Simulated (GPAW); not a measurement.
```
! title: A W chain with two Ti atoms in line: relaxation, then transmission at several levels
! method: GPAW LCAO, PAW setups; Landauer transmission from Green's functions with principal layers (ASE), zero bias (and 2 further levels or steps)
! program: GPAW 26.7.0
! settings of one run: DZP basis, PBE, grid spacing 0.2 Å, smearing width 0.1 eV, energies (-2, 2, 0.025) eV, broadening 0.0001 eV, 1×1×2 SCF mesh, 10 k-points along the leads, period 11.25 Å, temperature 300 K, bias (0.1, 0.2, 0.5, 1, 1.5, 2) V
! cost: 7 runs, 57 min in all on 1 thread of Intel Xeon Platinum 8488C (Sapphire Rapids), shared host (the runs of this entry)
! notes: The leads kept an estimated spacing and the cell its length, so the junction may be under some tension or compression. The geometry comes from the orbital basis, which tends to overbind, and kept the symmetry of the start, so a structure of lower symmetry may lie lower. The run had no spin polarisation, so a magnetic state, which chains and small molecules with open shells often have, wasn’t tested. Spin-orbit coupling is left out, which matters for the heavy atoms here. The currents use the zero-bias T(E) throughout, which holds only while the bias is small against the distance to the nearest feature.
! conductance: 2.66 G₀
! transmission at the Fermi level, mean of the spins: 2.66
CELL_PARAMETERS angstrom
9.00000 0.00000 0.00000
0.00000 9.00000 0.00000
0.00000 0.00000 40.45240
ATOMIC_POSITIONS crystal
W 0.50000 0.50000 0.02781
W 0.50000 0.50000 0.08343
W 0.50000 0.50000 0.13905
W 0.50000 0.50000 0.19467
W 0.50000 0.50000 0.25029
W 0.50000 0.50000 0.30592
W 0.50000 0.50000 0.36154
W 0.50000 0.50000 0.41839
Ti 0.50000 0.50000 0.46991
Ti 0.50000 0.50000 0.53009
W 0.50000 0.50000 0.58161
W 0.50000 0.50000 0.63846
W 0.50000 0.50000 0.69408
W 0.50000 0.50000 0.74971
W 0.50000 0.50000 0.80533
W 0.50000 0.50000 0.86095
W 0.50000 0.50000 0.91657
W 0.50000 0.50000 0.97219
```

[Logs are printed without paths, hosts, clocks, repeated set-up lines and the standing remarks that a program may print on its own settings, such as how far it seeks lower states.]

[Hosts, paths, dates, database ids (printed as entryN), source tags and the programs' standing remarks are cut or masked in the printed files.]
